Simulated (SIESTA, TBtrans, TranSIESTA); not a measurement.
# Cu(111) with the stacking steps - + - + -: electron transport, part 2 of 2

Which level of theory is enough for the transmission of Cu(111) with the stacking steps - + - + -? The current runs along the third cell vector; the first and last atoms are layers of the leads.

SIESTA 5.4.2, TranSIESTA 5.4.2 and TBtrans 5.4.2; PBE, numerical atomic orbitals (DZP), PseudoDojo norm-conserving files converted to PSML; other levels are named step by step (the session's first sound run).

So far, transmission at the Fermi level: step 4 (transmission at zero bias, case PBE, DZP) 0.773; step 6 (transmission at zero bias, case basis DZ) 0.782; step 8 (T(E) at 0 V, case basis TZP, energy shift 0.002 Ry) 0.776. Also open channels of the lead: step 4 0.802; step 6 0.782; step 8 0.802.

In doubt: a PseudoDojo file used here is known to give poor structures and forces (steps 10, 11, 12, 14, 15), which bears on pressures, cells, forces and phonons.

### Step 10. Transmission at zero bias, case basis TZP

This step: PBE, numerical atomic orbitals (TZP), PseudoDojo norm-conserving files converted to PSML; open system by non-equilibrium Green functions (TBtrans 5.4.2).

TBT.fdf reads:

```
TS.Voltage 0 eV
%block TBT.k
  20 0 0 0.0
  0 20 0 0.0
  0 0 1 0.0
%endblock TBT.k
%block TBT.Contour.line
  from -1.02 eV to 1.02 eV
  delta 0.04 eV
  method mid-rule
%endblock TBT.Contour.line
TBT.T.Bulk true
TBT.DOS.Gf true
TBT.T.Eig 0
TBT.Elecs.Eta 0.0001 eV
%include DEV.fdf
```

Command:

```
$ OMP_NUM_THREADS=1 mpirun -n 8 tbtrans TBT.fdf > tzp.tbt0.out
```

Wall time 56 s (8 MPI ranks of INTEL XEON PLATINUM 8581C at 2.30GHz (Emerald Rapids), shared host); peak memory 0.41 GiB.

One spin. The transmission by energy, zero at the Fermi level:

| energy (eV) | transmission |
| --- | --- |
| -1.000 | 0.542 |
| -0.960 | 0.543 |
| -0.880 | 0.579 |
| -0.840 | 0.625 |
| -0.800 | 0.643 |
| -0.720 | 0.659 |
| -0.680 | 0.658 |
| -0.640 | 0.657 |
| -0.560 | 0.669 |
| -0.520 | 0.655 |
| -0.440 | 0.658 |
| -0.400 | 0.657 |
| -0.360 | 0.657 |
| -0.280 | 0.662 |
| -0.240 | 0.711 |
| -0.200 | 0.732 |
| -0.120 | 0.755 |
| -0.080 | 0.759 |
| -0.040 | 0.756 |
| 0.000 | 0.771 |
| 0.040 | 0.785 |
| 0.080 | 0.786 |
| 0.120 | 0.782 |
| 0.200 | 0.763 |
| 0.240 | 0.763 |
| 0.280 | 0.763 |
| 0.360 | 0.765 |
| 0.400 | 0.766 |
| 0.440 | 0.770 |
| 0.520 | 0.779 |
| 0.560 | 0.793 |
| 0.640 | 0.863 |
| 0.680 | 0.847 |
| 0.720 | 0.845 |
| 0.800 | 0.843 |
| 0.840 | 0.843 |
| 0.880 | 0.842 |
| 0.960 | 0.828 |
| 1.000 | 0.829 |

The conductance is 0.771 G0, within 0.5 % of that of the case PBE, DZP. Per area that is a resistance of 9.6e-4 Ω µm², or 0.0377 fΩ m² once the contact resistance of the lead's 0.8021 channels (thermal mean) is taken off.

### Step 11. The junction at zero bias, case periodic cell

This step: PBE, numerical atomic orbitals (DZP), PseudoDojo norm-conserving files converted to PSML; periodic run of the junction (SIESTA 5.4.2).

Changed here: periodic cell. A periodic run needs no contour and no self-energies in its cycle; at zero bias it agrees with the open one where the leads screen well.

DEV.fdf reads:

```
SystemLabel DEV
NumberOfAtoms 18
NumberOfSpecies 1
%block ChemicalSpeciesLabel
  1 29 Cu
%endblock ChemicalSpeciesLabel
LatticeConstant 1.0 Ang
%block LatticeVectors
  2.573869 0.000000 0.000000
  1.286934 2.229036 0.000000
  0.000000 0.000000 37.827990
%endblock LatticeVectors
AtomicCoordinatesFormat Ang
%block AtomicCoordinatesAndAtomicSpecies
  0.000000 0.000000 1.050777 1
  1.286934 0.743012 3.152332 1
  2.573869 1.486024 5.253887 1
  0.000000 0.000000 7.355442 1
  1.286934 0.743012 9.456997 1
  2.573869 1.486024 11.558552 1
  1.286934 0.743012 13.660107 1
  2.573869 1.486024 15.761662 1
  1.286934 0.743012 17.863217 1
  2.573869 1.486024 19.964772 1
  1.286934 0.743012 22.066327 1
  2.573869 1.486024 24.167882 1
  0.000000 0.000000 26.269437 1
  1.286934 0.743012 28.370992 1
  2.573869 1.486024 30.472547 1
  0.000000 0.000000 32.574102 1
  1.286934 0.743012 34.675657 1
  2.573869 1.486024 36.777212 1
%endblock AtomicCoordinatesAndAtomicSpecies
XC.Functional GGA
XC.Authors PBE
PAO.BasisSize DZP
PAO.EnergyShift 0.01 Ry
PAO.SplitNorm 0.15
Mesh.Cutoff 300 Ry
ElectronicTemperature 300 K
Spin non-polarized
MaxSCFIterations 200
SCF.MustConverge true
SCF.DM.Tolerance 0.0001
SCF.H.Tolerance 0.001 eV
SCF.Mixer.Method Pulay
SCF.Mixer.Weight 0.05
SCF.Mixer.History 10
WriteMullikenPop 1
%block kgrid.MonkhorstPack
  10 0 0 0.0
  0 10 0 0.0
  0 0 2 0.0
%endblock kgrid.MonkhorstPack
%block TS.Elecs
  Left
  Right
%endblock TS.Elecs
%block TS.Elec.Left
  HS ELEC.TSHS
  DM-init bulk
  chemical-potential Left
  semi-inf-direction -A3
  electrode-position 1
  bulk true
  Eta 0.0001 eV
  Out-of-core true
  tbt.Out-of-core false
%endblock TS.Elec.Left
%block TS.Elec.Right
  HS ELEC.TSHS
  DM-init bulk
  chemical-potential Right
  semi-inf-direction +A3
  electrode-position end -1
  bulk true
  Eta 0.0001 eV
  Out-of-core true
  tbt.Out-of-core false
%endblock TS.Elec.Right
%block TS.ChemPots
  Left
  Right
%endblock TS.ChemPots
%block TS.ChemPot.Left
  mu V/2
  contour.eq
    begin
      C-Left
      T-Left
    end
%endblock TS.ChemPot.Left
%block TS.Contour.C-Left
  part circle
  from -130.0 eV + V/2 to -10 kT + V/2
  points 40
  method g-legendre
%endblock TS.Contour.C-Left
%block TS.Contour.T-Left
  part tail
  from prev to inf
  points 10
  method g-fermi
%endblock TS.Contour.T-Left
%block TS.ChemPot.Right
  mu -V/2
  contour.eq
    begin
      C-Right
      T-Right
    end
%endblock TS.ChemPot.Right
%block TS.Contour.C-Right
  part circle
  from -130.0 eV - V/2 to -10 kT - V/2
  points 40
  method g-legendre
%endblock TS.Contour.C-Right
%block TS.Contour.T-Right
  part tail
  from prev to inf
  points 10
  method g-fermi
%endblock TS.Contour.T-Right
TS.Elecs.Neglect.Principal true
TS.Contours.Eq.Pole 2.5 eV
%block TS.Contours.nEq
  neq
%endblock TS.Contours.nEq
%block TS.Contour.nEq.neq
  part line
  from -|V|/2 - 5 kT to |V|/2 + 5 kT
  delta 0.02 eV
  method mid-rule
%endblock TS.Contour.nEq.neq
Diag.ParallelOverK true
SaveElectrostaticPotential true
DM.UseSaveDM true
SolutionMethod diagon
TS.HS.Save true
```

Command:

```
$ OMP_NUM_THREADS=1 mpirun -n 8 siesta DEV.fdf > periodic.scf0.out
```

Wall time 50 s (8 MPI ranks); peak memory 1.6 GiB.

Counted from each run's Fermi level, the end layer's on-site energies lie 0.013 eV from those of the bulk electrode, a small step on average.

### Step 12. Transmission at zero bias, case periodic cell

This step: PBE, numerical atomic orbitals (DZP), PseudoDojo norm-conserving files converted to PSML; Hamiltonian of the periodic cell between leads' self-energies (TBtrans 5.4.2).

Edit TBT.fdf of step 10 so:

```diff
@@ -1,2 +1,3 @@
 TS.Voltage 0 eV
+TBT.HS DEV.TSHS
 %block TBT.k
```

Command:

```
$ OMP_NUM_THREADS=1 mpirun -n 8 tbtrans TBT.fdf > periodic.tbt0.out
```

It took 29 s on 8 MPI ranks; peak memory 0.38 GiB.

One spin. Table of transmission by energy, zero at the Fermi level:

| energy (eV) | transmission |
| --- | --- |
| -1.000 | 0.543 |
| -0.920 | 0.543 |
| -0.880 | 0.629 |
| -0.800 | 0.649 |
| -0.720 | 0.659 |
| -0.640 | 0.658 |
| -0.600 | 0.660 |
| -0.520 | 0.657 |
| -0.440 | 0.657 |
| -0.360 | 0.657 |
| -0.320 | 0.657 |
| -0.240 | 0.715 |
| -0.160 | 0.762 |
| -0.120 | 0.756 |
| -0.040 | 0.762 |
| 0.000 | 0.781 |
| 0.040 | 0.787 |
| 0.120 | 0.781 |
| 0.160 | 0.764 |
| 0.240 | 0.762 |
| 0.320 | 0.764 |
| 0.360 | 0.765 |
| 0.440 | 0.780 |
| 0.520 | 0.780 |
| 0.600 | 0.847 |
| 0.640 | 0.842 |
| 0.720 | 0.844 |
| 0.800 | 0.842 |
| 0.880 | 0.842 |
| 0.920 | 0.841 |
| 1.000 | 0.829 |

The conductance is 0.776 G0, 0.56 % over that of the case PBE, DZP. Per area that is a resistance of 9.5e-4 Ω µm², or 0.0307 fΩ m² once the contact resistance of the lead's 0.8022 channels (thermal mean) is taken off.

### Step 13. The ladder of levels

This step: transmission of one junction over levels of basis, functional and code, with cost (SIESTA post-processed).

The levels are set side by side. They share one geometry, unless a row names other leads, so they differ by the settings that each row names.

Times from shared hosts. Ladder, by row:

| level | program | T at E_F, sum over listed spins | conductance (G0) | r.m.s. of T(E) from the first row | core-minutes, all zero-bias steps |
| --- | --- | --- | --- | --- | --- |
| PBE, DZP | TBtrans | 0.7726 | 0.772 | 0 | 19.88 |
| basis DZ | TBtrans | 0.7819 | 0.7819 | 0.05704 | 9.42 |
| basis TZP, energy shift 0.002 Ry | TBtrans | 0.7755 | 0.7738 | 0.0161 | 71.82 |
| basis TZP | TBtrans | 0.7707 | 0.7707 | 0.003782 | 48.83 |
| periodic cell | TBtrans | 0.7811 | 0.7763 | 0.007844 | 11.51 |

1e-10 stands for smaller values and for energies where a level's lead has no channel. The transmission by energy, zero at the Fermi level:

| energy (eV) | PBE, DZP | basis DZ | basis TZP, energy shift 0.002 Ry | basis TZP | periodic cell |
| --- | --- | --- | --- | --- | --- |
| -1.000 | 0.542 | 0.637 | 0.542 | 0.542 | 0.543 |
| -0.920 | 0.542 | 0.656 | 0.550 | 0.542 | 0.543 |
| -0.840 | 0.626 | 0.661 | 0.633 | 0.625 | 0.631 |
| -0.760 | 0.657 | 0.662 | 0.656 | 0.656 | 0.658 |
| -0.680 | 0.658 | 0.662 | 0.659 | 0.658 | 0.658 |
| -0.600 | 0.659 | 0.672 | 0.659 | 0.658 | 0.660 |
| -0.520 | 0.656 | 0.678 | 0.667 | 0.655 | 0.657 |
| -0.440 | 0.658 | 0.751 | 0.659 | 0.658 | 0.657 |
| -0.360 | 0.657 | 0.748 | 0.658 | 0.657 | 0.657 |
| -0.280 | 0.659 | 0.756 | 0.706 | 0.662 | 0.675 |
| -0.200 | 0.731 | 0.777 | 0.736 | 0.732 | 0.733 |
| -0.120 | 0.755 | 0.781 | 0.757 | 0.755 | 0.756 |
| -0.040 | 0.758 | 0.782 | 0.773 | 0.756 | 0.762 |
| 0.000 | 0.773 | 0.782 | 0.776 | 0.771 | 0.781 |
| 0.040 | 0.786 | 0.782 | 0.774 | 0.785 | 0.787 |
| 0.120 | 0.780 | 0.782 | 0.786 | 0.782 | 0.781 |
| 0.200 | 0.763 | 0.782 | 0.769 | 0.763 | 0.763 |
| 0.280 | 0.763 | 0.808 | 0.766 | 0.763 | 0.763 |
| 0.360 | 0.765 | 0.813 | 0.766 | 0.765 | 0.765 |
| 0.440 | 0.772 | 0.833 | 0.776 | 0.770 | 0.780 |
| 0.520 | 0.779 | 0.871 | 0.782 | 0.779 | 0.780 |
| 0.600 | 0.838 | 0.866 | 0.867 | 0.841 | 0.847 |
| 0.680 | 0.846 | 0.878 | 0.873 | 0.847 | 0.846 |
| 0.760 | 0.843 | 0.891 | 0.847 | 0.843 | 0.843 |
| 0.840 | 0.842 | 0.896 | 0.846 | 0.843 | 0.842 |
| 0.920 | 0.839 | 0.899 | 0.845 | 0.841 | 0.841 |
| 1.000 | 0.829 | 0.900 | 0.830 | 0.829 | 0.829 |

### Step 14. Self-consistent junction, 0 V: circle = 16

This step: PBE, numerical atomic orbitals (DZP), PseudoDojo norm-conserving files converted to PSML; open system by non-equilibrium Green functions (TranSIESTA 5.4.2).

Changed here: circle 16. The number of points on the complex contour sets how well the equilibrium density is summed.

Edit DEV.fdf of step 11 so:

```diff
@@ -43,4 +43,6 @@
 SCF.MustConverge true
-SCF.DM.Tolerance 0.0001
-SCF.H.Tolerance 0.001 eV
+SCF.DM.Tolerance 0.002
+SCF.H.Tolerance 0.03 eV
+TS.SCF.DM.Tolerance 0.0001
+TS.SCF.H.Tolerance 2.205e-04 Ry
 SCF.Mixer.Method Pulay
@@ -95,3 +97,3 @@
   from -130.0 eV + V/2 to -10 kT + V/2
-  points 40
+  points 16
   method g-legendre
@@ -115,3 +117,3 @@
   from -130.0 eV - V/2 to -10 kT - V/2
-  points 40
+  points 16
   method g-legendre
@@ -138,3 +140,5 @@
 DM.UseSaveDM true
-SolutionMethod diagon
-TS.HS.Save true
+SolutionMethod transiesta
+TS.Voltage 0 eV
+TS.SCF.dQ.Converge false
+TS.Contours.nEq.Eta 0.005 eV
```

Command:

```
$ OMP_NUM_THREADS=1 mpirun -n 8 siesta DEV.fdf > dzp.v0.scf0.out
```

Wall time 99 s (8 MPI ranks); peak memory 1.6 GiB.

The open region is not held to a fixed charge; it ends 0.0011 electron over neutrality, which is small.

### Step 15. T(E) at 0 V: circle = 16

This step: PBE, numerical atomic orbitals (DZP), PseudoDojo norm-conserving files converted to PSML; open system by non-equilibrium Green functions (TBtrans 5.4.2).

Edit TBT.fdf of step 12 so:

```diff
@@ -1,3 +1,2 @@
 TS.Voltage 0 eV
-TBT.HS DEV.TSHS
 %block TBT.k
```

Command:

```
$ OMP_NUM_THREADS=1 mpirun -n 8 tbtrans TBT.fdf > dzp.v0.tbt0.out
```

It took 29 s on 8 MPI ranks; peak memory 0.38 GiB.

One spin. Table of transmission by energy, zero at the Fermi level:

| energy (eV) | transmission |
| --- | --- |
| -1.000 | 0.542 |
| -0.960 | 0.541 |
| -0.880 | 0.594 |
| -0.840 | 0.626 |
| -0.800 | 0.645 |
| -0.720 | 0.659 |
| -0.680 | 0.658 |
| -0.640 | 0.657 |
| -0.560 | 0.664 |
| -0.520 | 0.656 |
| -0.440 | 0.658 |
| -0.400 | 0.657 |
| -0.360 | 0.657 |
| -0.280 | 0.660 |
| -0.240 | 0.710 |
| -0.200 | 0.731 |
| -0.120 | 0.755 |
| -0.080 | 0.759 |
| -0.040 | 0.759 |
| 0.000 | 0.773 |
| 0.040 | 0.786 |
| 0.080 | 0.785 |
| 0.120 | 0.781 |
| 0.200 | 0.763 |
| 0.240 | 0.762 |
| 0.280 | 0.763 |
| 0.360 | 0.765 |
| 0.400 | 0.766 |
| 0.440 | 0.773 |
| 0.520 | 0.779 |
| 0.560 | 0.783 |
| 0.640 | 0.840 |
| 0.680 | 0.846 |
| 0.720 | 0.844 |
| 0.800 | 0.842 |
| 0.840 | 0.842 |
| 0.880 | 0.842 |
| 0.960 | 0.828 |
| 1.000 | 0.829 |

The conductance is 0.772 G0, within 0.5 % of that of the case PBE, DZP. Per area that is a resistance of 9.6e-4 Ω µm², or 0.0358 fΩ m² once the contact resistance of the lead's 0.8022 channels (thermal mean) is taken off.

### Step 16. Summary of results

| Item | Value |
| --- | --- |
| conductance, PBE, DZP | 0.772 G₀ |
| conductance, basis DZ | 0.782 G₀ |
| conductance, basis TZP, energy shift 0.002 Ry | 0.774 G₀ |
| conductance, basis TZP | 0.771 G₀ |
| conductance, periodic cell | 0.776 G₀ |
| conductance, circle 16, no harm here | 0.772 G₀ |

**Reading.** The conductance is 0.772 G0 by PBE, DZP and spans 0.771 (basis TZP) to 0.782 G0 (basis DZ) over the 5 levels of the ladder counted here; side tests aren't counted. So the choice moves it by 1.5 %; the share of each level's own lead channels that is reflected runs from 0.055 to 3.9 %. In the case PBE, DZP the junction passes 96 % of what the lead's channels allow, close to ballistic. Among rungs that give a conductance the cost spans 9.4 to 72 core-minutes on shared hosts, where costs within about 30 % count as alike and the number of cycles enters too; among the ladder's rungs the cheapest within 10 % of the conductance by PBE, DZP is basis DZ or periodic cell, a match at the Fermi level that need not hold over the whole curve. The geometry stands as built, unrelaxed. The transverse mesh and the energy step were not refined, so the conductance is not shown to be converged. TranSIESTA warns that the electrodes have fewer than the 20 k-points along the current that it recommends. Of the session's 19 records, 5 are not shown: repeated electrode runs and relaxations, cycles of the same form as earlier ones, some side tests of settings, or summaries that rest on unsound runs.

[Logs are printed without paths, hosts, clocks, repeated set-up lines and the standing remarks that a program may print on its own settings, such as how far it seeks lower states.]

[Hosts, paths, dates, database ids (printed as entryN), source tags and the programs' standing remarks are cut or masked in the printed files.]
